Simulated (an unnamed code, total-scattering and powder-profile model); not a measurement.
# Local structure from G(r)

The sample is crystalline CuPb2S2Br2. G(r) = 4πr[ρ(r) − ρ₀] is calculated in real space: each pair gives a Gaussian of variance (Ui + Uj)(1 − δ₂/r² + Qbroad²r²) and weight bi bj/⟨b⟩², damped by exp(−(Qdamp r)²/2) and cut at Qmax. Settings: X-ray weights (bi = Z), Uiso Pb 0.008, Br 0.0128, Cu 0.0125, S 0.0162 Å², Qmax 25 Å⁻¹, Qdamp 0.02 Å⁻¹, Qbroad 0.01 Å⁻¹, δ₂ 1 Å², r up to 20.0 Å.

| r (Å) | G (Å⁻²) |
| --- | --- |
| 0.90 | -0.45 |
| 1.10 | -0.55 |
| 1.20 | -0.60 |
| 1.40 | -0.70 |
| 1.50 | -0.75 |
| 1.70 | -0.85 |
| 1.80 | -0.91 |
| 2.00 | -0.99 |
| 2.20 | -0.94 |
| 2.30 | -0.87 |
| 2.50 | -1.01 |
| 2.60 | -1.17 |
| 2.80 | -0.63 |
| 3.00 | 2.81 |
| 3.10 | 3.47 |
| 3.30 | 0.38 |
| 3.40 | -0.64 |
| 3.60 | -0.80 |
| 3.70 | 0.29 |
| 3.90 | 1.03 |
| 4.10 | -1.43 |
| 4.20 | -1.89 |
| 4.40 | -1.59 |
| 4.50 | -1.04 |
| 4.70 | 1.30 |
| 4.80 | 1.28 |
| 5.00 | -0.40 |
| 5.20 | 0.89 |
| 5.30 | -0.06 |
| 5.50 | 0.28 |
| 5.60 | 2.04 |
| 5.80 | 1.14 |
| 6.00 | 0.42 |
| 6.10 | 1.28 |
| 6.30 | 0.00 |
| 6.40 | -0.97 |
| 6.60 | -0.63 |
| 6.70 | -0.17 |
| 6.90 | -2.21 |
| 7.10 | -3.09 |
| 7.20 | -2.54 |
| 7.40 | -0.21 |
| 7.50 | 0.75 |
| 7.70 | 3.78 |
| 7.90 | 2.18 |
| 8.00 | -0.41 |
| 8.20 | -1.88 |
| 8.30 | 0.28 |
| 8.50 | 3.63 |
| 8.60 | 1.71 |
| 8.80 | 0.23 |
| 9.00 | -1.17 |
| 9.10 | -1.70 |
| 9.30 | -1.99 |
| 9.40 | -1.83 |
| 9.60 | -2.38 |
| 9.70 | -2.94 |
| 9.90 | -0.87 |
| 10.10 | 0.82 |
| 10.20 | 1.25 |
| 10.40 | 0.48 |
| 10.50 | 0.47 |
| 10.70 | 5.06 |
| 10.90 | 2.77 |
| 11.00 | 0.25 |
| 11.20 | 0.18 |
| 11.30 | 0.62 |
| 11.50 | -2.16 |
| 11.60 | -3.31 |
| 11.80 | -2.57 |

**Question.** Assign the peaks at low r and give the coordination.

| maximum (Å) | G (Å⁻²) | heaviest pairs near it |
| --- | --- | --- |
| 3.08 | 3.5 | Pb–Br 3.090 Å, 4 per Pb on average; Pb–S 3.039 Å, 4 per Pb on average |
| 3.83 | 1.4 | Pb–Cu 3.859 Å, 4 per Pb on average; Pb–Pb 3.780 Å, 1 per Pb on average |

Weights bi bj/⟨b⟩² an atom pair: Pb–Pb 3.79, Pb–Br 1.62, Pb–Cu 1.34, Pb–S 0.74, Br–Br 0.69, Br–Cu 0.57, Br–S 0.32, Cu–Cu 0.47, Cu–S 0.26, S–S 0.14.

Further pairs under 3.3 Å, not among the heaviest above: Cu–S 2.379 Å, 4 per Cu.

Some elements scatter nearly alike (Br and Cu), so their split among the neighbours comes from the model, not from G(r).

Below the shortest distance G follows −4πρ₀r with ρ₀ = 0.0400 Å⁻³, a slope of -0.503 Å⁻³. The cut at Qmax adds ripples of period 2π/Qmax = 0.25 Å.

The structure:

Space group I4/mmm (no. 139), a = 4.7587 Å, c = 15.4429 Å.

| site | atom | x | y | z |
| --- | --- | --- | --- | --- |
| 4e | Pb | 1/2 | 1/2 | 0.1224 |
| 4d | Br | 1/2 | 0 | 1/4 |
| 2a | Cu | 0 | 0 | 0 |
| 4c | S | 1/2 | 0 | 0 |

A made-up structure: cell and coordinates come from a PBEsol relaxation of a made-up starting structure.

The run (unnamed code, cell relaxation, PBEsol, spin-polarised, CuPb2S2Br2, 7 atoms, k-mesh 8×8×8, cutoff 420 eV) took 84 s on 4 threads of Arm Neoverse V1, shared host.

[A formula made up here can match a known compound.]
